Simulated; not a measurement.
# Calculated records

## 2H-MoS2 monolayer in a perpendicular field

The cell holds 3 atoms: 2 S and 1 Mo. Cell: a = 3.154 Å, b = 3.154 Å, c = 21.135 Å, α = 90.0°, β = 90.0°, γ = 120.0°. Vacuum lies along c.

```
method                                     : plane-wave DFT, PBE-D3(BJ), built-in PAW (set soft_1); PAW set soft_1 (and 1 further level or step)
program                                    : unnamed code
settings of one run                        : cutoff 420 eV, 18×18×1 k-mesh, smearing width 0.02585 eV, 1 layers, stack 2H-MoS2 monolayer, PAW set soft 1
cost                                       : 4 runs, 1.9 min in all on 2 threads of Arm Neoverse N1, shared host (the runs of this entry)
notes                                      : The program’s warnings: xc potential rough in thin density. Semilocal functionals give gaps that are too small, and excitons are not included. Spin-orbit coupling is left out, which matters for the bands of elements this heavy.
gap without field                          : 1.78 eV
ionisation energy, upper face              : 5.92 eV
electron affinity, upper face              : 4.14 eV
equivalent conductor thickness, atoms held : 5.11 Å
```

The induced dipole equals that of a perfect conductor 5.11 Å thick, while the outer atoms lie 3.13 Å apart; an out-of-plane ε follows only once a thickness t is chosen, by 1 − 1/ε = 5.11 Å / t. The gap stays within 0.01 eV of 1.78 eV over the fields run, up to 0.1 V/Å in size.

**Graphene monolayer in a perpendicular field**

The cell holds 2 atoms: 2 C. Its edges and angles: a = 2.466 Å, b = 2.466 Å, c = 18.000 Å, α = 90.0°, β = 90.0°, γ = 120.0°. Vacuum lies along c.

```
C
1.0
     2.46572    0.00000    0.00000
    -1.23286    2.13538    0.00000
     0.00000    0.00000   18.00000
C
2
Direct
  0.66667 0.33333 0.50000
  0.33333 0.66667 0.50000
```

```
method                                     : plane-wave DFT, PBE-D3(BJ), built-in PAW (set soft_1); PAW set soft_1 (and 1 further level or step)
program                                    : unnamed code
settings of one run                        : cutoff 420 eV, 24×24×1 k-mesh, smearing width 0.02585 eV, 1 layers, stack graphene monolayer, PAW set soft 1
cost                                       : 4 runs, 35 s in all on 2 threads of Arm Neoverse N1, shared host (the runs of this entry)
notes                                      : The program’s warnings: xc potential rough in thin density.
gap without field                          : none
work function, upper face                  : 4.24 eV
equivalent conductor thickness, atoms held : 2.08 Å
```

The induced dipole equals that of a perfect conductor 2.08 Å thick, for a flat layer of atoms. There is no gap over 0.03 eV, with or without the field.

[Logs are printed without paths, hosts, clocks, repeated set-up lines and the standing remarks that a program may print on its own settings, such as how far it seeks lower states.]

[Hosts, paths, dates, database ids (printed as entryN), source tags and the programs' standing remarks are cut or masked in the printed files.]

[Maps of the electrostatic potential energy from the program leave out the sawtooth potential of an applied field or a dipole correction, so their vacuum need not be flat; planar profiles and work functions include it.]
